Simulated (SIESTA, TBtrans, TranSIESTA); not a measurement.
# Transport through K chain with two Al atoms in line, part 3 of 5

Wanted: T(E) and the current-voltage curve of K chain with two Al atoms in line. The current runs along the third cell vector; the first and last atoms are layers of the leads.

SIESTA 5.4.2, TranSIESTA 5.4.2 and TBtrans 5.4.2; PBEsol, numerical atomic orbitals (DZP), PseudoDojo norm-conserving files converted to PSML; Green functions with half-infinite leads (the session's first sound run).

So far, transmission at the Fermi level: step 4 (T(E) at 0 V, case first run) 0.639. Also open channels of the lead: step 4 1.000.

## 6. Transmission and current under bias, bias 0.25 V

This step: PBEsol, numerical atomic orbitals (DZP), PseudoDojo norm-conserving files converted to PSML; open system by non-equilibrium Green functions (TBtrans 5.4.2).

The transmission is formed anew from the Hamiltonian under bias, and the current is its integral weighted by the difference of the leads' Fermi functions.

Input file TBT.fdf:

```
TS.Voltage 0.25 eV
%block TBT.k
  1 0 0 0.0
  0 1 0 0.0
  0 0 1 0.0
%endblock TBT.k
%block TBT.Contour.line
  from -2.0125 eV to 2.0125 eV
  delta 0.025 eV
  method mid-rule
%endblock TBT.Contour.line
TBT.T.Bulk true
TBT.DOS.Gf true
TBT.T.Eig 3
TBT.Elecs.Eta 0.0001 eV
TBT.DOS.A true
TBT.Current.Orb true
%include DEV.fdf
```

Started as:

```bash
$ OMP_NUM_THREADS=1 mpirun -n 4 tbtrans TBT.fdf > main.tbt0.25.out
```

What it wrote:

```text
[set-up: chosen lines alone; mixer, timer, moment and ruler lines and repeats of a warning are left out throughout]
                           *  WELCOME TO TBtrans  *
reinit: Reading from file TBT.fdf
reinit: System Label: DEV
tbt: Number of transport k-points = 1
tbt: Electronic temperature (reference)             =  300.0000 K
tbt: Voltage                                        =    0.2500 Volts
tbt:           >> Electrodes <<
tbt: >> Left
tbt:   Chemical shift                               =    0.125000 eV
tbt:   Electronic temperature                       =  300.000000 K
tbt:   Electrode self-energy imaginary Eta          =  0.1000E-03 eV
tbt: >> Right
tbt:   Chemical shift                               =   -0.125000 eV
tbt:   Electronic temperature                       =  300.000000 K
tbt:   Electrode self-energy imaginary Eta          =  0.1000E-03 eV
ts:              >> TBtrans contour <<
 Left principal cell is perfect!
 Right principal cell is perfect!
Region (6): [A]-device
  [ 3 -- 8 ]
  [ 1 -- 2 ]
  [ 3 -- 4 ]
  [ 9 -- 10 ]
  [ 7 -- 8 ]
Region (4): [TRI] device region
tbt: [memory] sum of electrode and sparse: 235.984 kB
tbt: Estimated file size of DEV.TBT.nc: 2.021 MB
[...]
Currents (ensure entire Fermi function window):
Left -> Right, V [V] / I [A]: 0.250000     V / 0.690311E-05 A
Left -> Right, V [V] / P [W]: 0.250000     V / -.933087E-06 W
```

Wall time 0.67 s (4 MPI ranks of Arm Neoverse V2, shared host); peak memory 0.19 GiB.

This step gave:

| Item | Value |
| --- | --- |
| transmission at the Fermi level | 0.7138 |
| current | 1.38e-5 A, both spins |

One spin; bias 0.25 V; set to 0 where a lead has no channel. Table of transmission by energy, zero at the mean Fermi level:

```
energy (eV)  transmission
     -2.000             0
     -1.900             0
     -1.800             0
     -1.700             0
     -1.600             0
     -1.500             0
     -1.400             0
     -1.300             0
     -1.200             0
     -1.100             0
     -1.000             0
     -0.900             0
     -0.800             0
     -0.700             0
     -0.600             0
     -0.500         0.970
     -0.475         0.991
     -0.400         0.981
     -0.300         0.952
     -0.200         0.895
     -0.100         0.812
      0.000         0.714
      0.100         0.613
      0.200         0.520
      0.300         0.443
      0.400         0.380
      0.500         0.332
      0.600         0.294
      0.700         0.266
      0.800         0.243
      0.900         0.225
      1.000         0.208
      1.100         0.192
      1.200         0.172
      1.300         0.145
      1.400         0.101
      1.500        7.5e-5
      1.600        6.6e-5
      1.700          1.73
      1.775          1.99
      1.800          1.95
      1.900          1.52
      2.000          1.14
```

The current is 13.8 μA for both spins, so I/V is 0.713 G0. TBtrans prints one spin, half of that. By hand: Landauer's sum over the window from -0.125 to 0.125 eV: T at five even points is 0.835, 0.776, 0.714, 0.650, 0.589, Simpson's rule gives a mean of 0.713, and I ≈ 77.48 µS × 0.713 × 0.25 V = 13.8 μA, with sharp Fermi edges.

## 7. Self-consistent junction under bias, bias 0.5 V

This step: PBEsol, numerical atomic orbitals (DZP), PseudoDojo norm-conserving files converted to PSML; open system by non-equilibrium Green functions (TranSIESTA 5.4.2).

The bias moves on to 0.5 V from the last converged density.

Input file DEV.fdf:

```
SystemLabel DEV
NumberOfAtoms 10
NumberOfSpecies 2
%block ChemicalSpeciesLabel
  1 19 K
  2 13 Al
%endblock ChemicalSpeciesLabel
LatticeConstant 1.0 Ang
%block LatticeVectors
  9.000000 0.000000 0.000000
  0.000000 9.000000 0.000000
  0.000000 0.000000 37.457800
%endblock LatticeVectors
AtomicCoordinatesFormat Ang
%block AtomicCoordinatesAndAtomicSpecies
  4.500000 4.500000 2.050000 1
  4.500000 4.500000 6.150000 1
  4.500000 4.500000 10.250000 1
  4.500000 4.500000 14.350000 1
  4.500000 4.500000 17.528900 2
  4.500000 4.500000 19.928900 2
  4.500000 4.500000 23.107800 1
  4.500000 4.500000 27.207800 1
  4.500000 4.500000 31.307800 1
  4.500000 4.500000 35.407800 1
%endblock AtomicCoordinatesAndAtomicSpecies
XC.Functional GGA
XC.Authors PBEsol
PAO.BasisSize DZP
PAO.EnergyShift 0.01 Ry
PAO.SplitNorm 0.15
Mesh.Cutoff 300 Ry
ElectronicTemperature 300 K
Spin non-polarized
MaxSCFIterations 120
SCF.MustConverge true
SCF.DM.Tolerance 0.002
SCF.H.Tolerance 0.03 eV
TS.SCF.DM.Tolerance 0.0001
TS.SCF.H.Tolerance 3.675e-04 Ry
SCF.Mixer.Method Pulay
SCF.Mixer.Weight 0.1
SCF.Mixer.History 4
WriteMullikenPop 1
%block kgrid.MonkhorstPack
  1 0 0 0.0
  0 1 0 0.0
  0 0 5 0.0
%endblock kgrid.MonkhorstPack
%block TS.Elecs
  Left
  Right
%endblock TS.Elecs
%block TS.Elec.Left
  HS ELEC.TSHS
  DM-init bulk
  chemical-potential Left
  semi-inf-direction -A3
  electrode-position 1
  bulk true
  Eta 0.0001 eV
  Out-of-core true
  tbt.Out-of-core false
%endblock TS.Elec.Left
%block TS.Elec.Right
  HS ELEC.TSHS
  DM-init bulk
  chemical-potential Right
  semi-inf-direction +A3
  electrode-position end -1
  bulk true
  Eta 0.0001 eV
  Out-of-core true
  tbt.Out-of-core false
%endblock TS.Elec.Right
%block TS.ChemPots
  Left
  Right
%endblock TS.ChemPots
%block TS.ChemPot.Left
  mu V/2
  contour.eq
    begin
      C-Left
      T-Left
    end
%endblock TS.ChemPot.Left
%block TS.Contour.C-Left
  part circle
  from -60.0 eV + V/2 to -10 kT + V/2
  points 40
  method g-legendre
%endblock TS.Contour.C-Left
%block TS.Contour.T-Left
  part tail
  from prev to inf
  points 10
  method g-fermi
%endblock TS.Contour.T-Left
%block TS.ChemPot.Right
  mu -V/2
  contour.eq
    begin
      C-Right
      T-Right
    end
%endblock TS.ChemPot.Right
%block TS.Contour.C-Right
  part circle
  from -60.0 eV - V/2 to -10 kT - V/2
  points 40
  method g-legendre
%endblock TS.Contour.C-Right
%block TS.Contour.T-Right
  part tail
  from prev to inf
  points 10
  method g-fermi
%endblock TS.Contour.T-Right
TS.Elecs.Neglect.Principal true
TS.Contours.Eq.Pole 2.5 eV
%block TS.Contours.nEq
  neq
%endblock TS.Contours.nEq
%block TS.Contour.nEq.neq
  part line
  from -|V|/2 - 5 kT to |V|/2 + 5 kT
  delta 0.02 eV
  method mid-rule
%endblock TS.Contour.nEq.neq
SaveElectrostaticPotential true
DM.UseSaveDM true
SolutionMethod transiesta
TS.Voltage 0.5 eV
TS.SCF.dQ.Converge false
TS.Contours.nEq.Eta 0.005 eV
```

Started as:

```bash
$ OMP_NUM_THREADS=1 mpirun -n 4 siesta DEV.fdf > main.scf0.5.out
```

What it wrote:

```text
[...]
initatomlists: Number of atoms, orbitals, and projectors:     10    98   180
siesta: k-grid: Number of k-points = 3
ts: Voltage                                         =    0.5000 Volts
Attempting to read DM, EDM from TSDE file... Succeeded...
InitMesh: MESH = 96 x 96 x 400 = 3686400
[...]
iscf     Eharris(eV)        E_KS(eV)     FreeEng(eV)     dDmax    Ef(eV) dHmax(eV)
[...]
ts-scf:   27    -8218.988434    -8218.985870    -8218.985870  0.000265 -2.353360  0.009012
ts-q:    41.762    17.723     0.223    17.723     0.275 -0.174E-01
[...]
ts-q:    41.763    17.723     0.223    17.723     0.275 -0.165E-01
ts-scf:   30    -8218.984040    -8218.983698    -8218.983698  0.000044 -2.353360  0.001899
[...]
SCF Convergence by DM+H criterion
max |DM_out - DM_in|         :     0.0000439827
max |H_out - H_in|      (eV) :     0.0018985808
     Q(TS) - Q(dev)          :    -0.0165017306
SCF cycle converged after 30 iterations
Total charge                  [Q]  :     77.98350
Excess charge                [dQ]  : -1.65017E-02
siesta:         Total =   -6639.547528
siesta:         Fermi =      -2.353360
dhscf: Vacuum level (max, mean) =    0.984800    0.264876 eV
Job completed
```

It took 36 s on 4 MPI ranks; peak memory 1.3 GiB.

The potential energy less that at 0 V, bias 0.5 V oscillates, so the rows of the table below give means over windows of 2 Å about each position, cut where the curve ends. Its maxima inside the range that stand out by 2 % of the span (Å: eV): 11.3: 0.131, 17.7: 0.269, 19.7: 0.326, 23.2: 0.0164, 33.3: -0.228. Its minima: 8.5: 0.0537, 15.7: -0.0625, 18.6: 0.194, 21.4: -0.0330, 30.2: -0.254.

Electrostatic, mean over the points within 1.5 Å of the atoms' projections. The potential energy less that at 0 V, bias 0.5 V by z; means over each step:

```csv
z (Å),"potential energy less that at 0 V, bias 0.5 V (eV)"
0,0.244
2,0.226
4,0.196
6,0.169
8,0.0810
10,0.0988
12,0.115
14,0.0239
16,-0.00770
18,0.226
20,0.214
22,-0.00916
24,-0.00585
26,-0.133
28,-0.218
30,-0.250
32,-0.234
34,-0.229
36,-0.239
```

The open region is not held to a fixed charge; it ends 0.017 electron under neutrality, which is small. Over a third of the bias falls in the electrode layers or within 2 Å of them; a longer scattering region was not tried.

## 8. Transmission and current under bias, bias 0.5 V

This step: PBEsol, numerical atomic orbitals (DZP), PseudoDojo norm-conserving files converted to PSML; open system by non-equilibrium Green functions (TBtrans 5.4.2).

Edit TBT.fdf of step 6 so:

```diff
@@ -1,2 +1,2 @@
-TS.Voltage 0.25 eV
+TS.Voltage 0.5 eV
 %block TBT.k
```

Started as:

```bash
$ OMP_NUM_THREADS=1 mpirun -n 4 tbtrans TBT.fdf > main.tbt0.5.out
```

What it wrote:

```text
[set-up: chosen lines alone; mixer, timer, moment and ruler lines and repeats of a warning are left out throughout]
                           *  WELCOME TO TBtrans  *
reinit: Reading from file TBT.fdf
reinit: System Label: DEV
tbt: Number of transport k-points = 1
tbt: Electronic temperature (reference)             =  300.0000 K
tbt: Voltage                                        =    0.5000 Volts
tbt:           >> Electrodes <<
tbt: >> Left
tbt:   Chemical shift                               =    0.250000 eV
tbt:   Electronic temperature                       =  300.000000 K
[...]
tbt:   Chemical shift                               =   -0.250000 eV
tbt:   Electronic temperature                       =  300.000000 K
tbt:   Electrode self-energy imaginary Eta          =  0.1000E-03 eV
ts:              >> TBtrans contour <<
 Left principal cell is perfect!
 Right principal cell is perfect!
Region (6): [A]-device
  [ 3 -- 8 ]
  [ 1 -- 2 ]
  [ 3 -- 4 ]
  [ 9 -- 10 ]
  [ 7 -- 8 ]
Region (4): [TRI] device region
tbt: [memory] sum of electrode and sparse: 235.984 kB
tbt: Estimated file size of DEV.TBT.nc: 2.021 MB
[...]
Currents (ensure entire Fermi function window):
Left -> Right, V [V] / I [A]: 0.500000     V / 0.143657E-04 A
Left -> Right, V [V] / P [W]: 0.500000     V / -.406187E-05 W
```

The job ended after 0.67 s (4 MPI ranks; peak memory 0.19 GiB).

One spin; bias 0.5 V; set to 0 where a lead has no channel. Transmission against energy, zero at the mean Fermi level:

energy (eV), transmission and a bar:
```
   -2.000       0.00 
   -1.900       0.00 
   -1.800       0.00 
   -1.700       0.00 
   -1.600       0.00 
   -1.500       0.00 
   -1.400       0.00 
   -1.300       0.00 
   -1.200       0.00 
   -1.100       0.00 
   -1.000       0.00 
   -0.900       0.00 
   -0.800       0.00 
   -0.700       0.00 
   -0.600       0.00 
   -0.500       0.00 
   -0.400       0.00 
   -0.300       0.98 ###############
   -0.250       0.99 ###############
   -0.200       0.97 ###############
   -0.100       0.86 #############
    0.000       0.74 ###########
    0.100       0.62 #########
    0.200       0.53 ########
    0.300       0.46 #######
    0.400       0.40 ######
    0.500       0.36 #####
    0.600       0.32 #####
    0.700       0.30 ####
    0.800       0.27 ####
    0.900       0.25 ####
    1.000       0.23 ####
    1.100       0.21 ###
    1.200       0.18 ###
    1.300       0.12 ##
    1.400       0.00 
    1.500       0.00 
    1.600       0.00 
    1.700       0.00 
    1.800       1.45 ######################
    1.900       1.98 ##############################
    2.000       1.56 ########################
```

The current is 28.7 μA for both spins, so I/V is 0.742 G0. TBtrans prints one spin, half of that.

## 9. The open system under bias, bias 0.75 V

This step: PBEsol, numerical atomic orbitals (DZP), PseudoDojo norm-conserving files converted to PSML; open system by non-equilibrium Green functions (TranSIESTA 5.4.2).

The bias moves on to 0.75 V from the last converged density.

Edit DEV.fdf of step 7 so:

```diff
@@ -133,3 +133,3 @@
 SolutionMethod transiesta
-TS.Voltage 0.5 eV
+TS.Voltage 0.75 eV
 TS.SCF.dQ.Converge false
```

Started as:

```bash
$ OMP_NUM_THREADS=1 mpirun -n 4 siesta DEV.fdf > main.scf0.75.out
```

What it wrote:

```text
[...]
initatomlists: Number of atoms, orbitals, and projectors:     10    98   180
siesta: k-grid: Number of k-points = 3
ts: Voltage                                         =    0.7500 Volts
Attempting to read DM, EDM from TSDE file... Succeeded...
InitMesh: MESH = 96 x 96 x 400 = 3686400
[...]
iscf     Eharris(eV)        E_KS(eV)     FreeEng(eV)     dDmax    Ef(eV) dHmax(eV)
[...]
ts-scf:   40    -8219.127272    -8219.127481    -8219.127481  0.000083 -2.353360  0.005665
ts-q:    41.766    17.723     0.131    17.723     0.263 -0.117E+00
[...]
ts-q:    41.765    17.723     0.131    17.723     0.263 -0.118E+00
ts-scf:   43    -8219.126989    -8219.126413    -8219.126413  0.000030 -2.353360  0.002179
[...]
SCF Convergence by DM+H criterion
max |DM_out - DM_in|         :     0.0000300471
max |H_out - H_in|      (eV) :     0.0021790670
     Q(TS) - Q(dev)          :    -0.1178563735
SCF cycle converged after 43 iterations
Total charge                  [Q]  :     77.88214
Excess charge                [dQ]  : -1.17856E-01
siesta:         Total =   -6639.690243
siesta:         Fermi =      -2.353360
dhscf: Vacuum level (max, mean) =    0.900372    0.181264 eV
Job completed
```

Run time: 49 s. Hardware: 4 MPI ranks; peak memory 1.3 GiB.

Electrostatic, mean over the points within 1.5 Å of the atoms' projections. Potential energy less that at 0 V, bias 0.75 V against z:

z (Å), potential energy less that at 0 V, bias 0.75 V (eV) and a bar from the least value:
```
        0      0.374 ##############################
        1      0.337 #############################
        2      0.292 ###########################
        3      0.239 #########################
        4      0.177 #######################
        5      0.108 ####################
        6      0.057 ##################
        7     -0.066 #############
        8     -0.356 ##
        9     -0.347 ###
       10     -0.148 ##########
       11      0.067 ##################
       12      0.192 #######################
       13      0.141 #####################
       14      0.005 ################
       15     -0.174 #########
       16     -0.273 ######
       17      0.047 ##################
       18      0.209 ########################
       19      0.111 ####################
       20      0.079 ###################
       21     -0.302 ####
       22     -0.320 ####
       23     -0.268 ######
       24     -0.239 #######
       25     -0.251 ######
       26     -0.302 ####
       27     -0.347 ###
       28     -0.393 #
       29     -0.421 
       30     -0.410 
       31     -0.368 ##
       32     -0.334 ###
       33     -0.318 ####
       34     -0.315 ####
       35     -0.322 ####
       36     -0.339 ###
       37     -0.364 ##
```

The open region is not held to a fixed charge; it ends 0.12 electron under neutrality, which is much: levels can be shifted. Over a third of the bias falls in the electrode layers or within 2 Å of them; a longer scattering region was not tried.

## 10. Transmission and current under bias, bias 0.75 V

This step: PBEsol, numerical atomic orbitals (DZP), PseudoDojo norm-conserving files converted to PSML; open system by non-equilibrium Green functions (TBtrans 5.4.2).

Edit TBT.fdf of step 8 so:

```diff
@@ -1,2 +1,2 @@
-TS.Voltage 0.5 eV
+TS.Voltage 0.75 eV
 %block TBT.k
```

Started as:

```bash
$ OMP_NUM_THREADS=1 mpirun -n 4 tbtrans TBT.fdf > main.tbt0.75.out
```

What it wrote:

```text
[set-up: chosen lines alone; mixer, timer, moment and ruler lines and repeats of a warning are left out throughout]
                           *  WELCOME TO TBtrans  *
reinit: Reading from file TBT.fdf
reinit: System Label: DEV
tbt: Number of transport k-points = 1
tbt: Electronic temperature (reference)             =  300.0000 K
tbt: Voltage                                        =    0.7500 Volts
tbt:           >> Electrodes <<
tbt: >> Left
tbt:   Chemical shift                               =    0.375000 eV
tbt:   Electronic temperature                       =  300.000000 K
[...]
tbt:   Chemical shift                               =   -0.375000 eV
tbt:   Electronic temperature                       =  300.000000 K
tbt:   Electrode self-energy imaginary Eta          =  0.1000E-03 eV
ts:              >> TBtrans contour <<
 Left principal cell is perfect!
 Right principal cell is perfect!
Region (6): [A]-device
  [ 3 -- 8 ]
  [ 1 -- 2 ]
  [ 3 -- 4 ]
  [ 9 -- 10 ]
  [ 7 -- 8 ]
Region (4): [TRI] device region
tbt: [memory] sum of electrode and sparse: 235.984 kB
tbt: Estimated file size of DEV.TBT.nc: 2.021 MB
[...]
Currents (ensure entire Fermi function window):
Left -> Right, V [V] / I [A]: 0.750000     V / 0.896671E-05 A
Left -> Right, V [V] / P [W]: 0.750000     V / -.308348E-05 W
```

Wall time 0.66 s (4 MPI ranks); peak memory 0.2 GiB.

One spin; bias 0.75 V; set to 0 where a lead has no channel. The transmission by energy, zero at the mean Fermi level:

energy (eV), transmission and a bar:
```
   -2.000      0.000 
   -1.900      0.000 
   -1.800      0.000 
   -1.700      0.000 
   -1.600      0.000 
   -1.500      0.000 
   -1.400      0.000 
   -1.300      0.000 
   -1.200      0.000 
   -1.100      0.000 
   -1.000      0.000 
   -0.900      0.000 
   -0.800      0.000 
   -0.700      0.000 
   -0.600      0.000 
   -0.500      0.000 
   -0.400      0.000 
   -0.300      0.000 
   -0.225      0.482 #####################
   -0.200      0.481 #####################
   -0.100      0.408 ##################
    0.000      0.351 ###############
    0.100      0.321 ##############
    0.200      0.311 ##############
    0.300      0.315 ##############
    0.400      0.324 ##############
    0.500      0.330 ##############
    0.600      0.326 ##############
    0.700      0.305 #############
    0.800      0.272 ############
    0.900      0.232 ##########
    1.000      0.190 ########
    1.100      0.143 ######
    1.200      0.066 ###
    1.300      0.000 
    1.400      0.000 
    1.500      0.000 
    1.600      0.000 
    1.700      0.071 ###
    1.800      0.124 #####
    1.900      0.097 ####
    1.950      0.691 ##############################
    2.000      0.589 ##########################
```

The current is 17.9 μA for both spins, so I/V is 0.309 G0. TBtrans prints one spin, half of that.

(Part 3 of 5 ends here.)

[Logs are printed without paths, hosts, clocks, repeated set-up lines and the standing remarks that a program may print on its own settings, such as how far it seeks lower states.]

[Hosts, paths, dates, database ids (printed as entryN), source tags and the programs' standing remarks are cut or masked in the printed files.]

[The hand estimate by Mott's formula is printed only where it lies within 25 % of the full integral.]
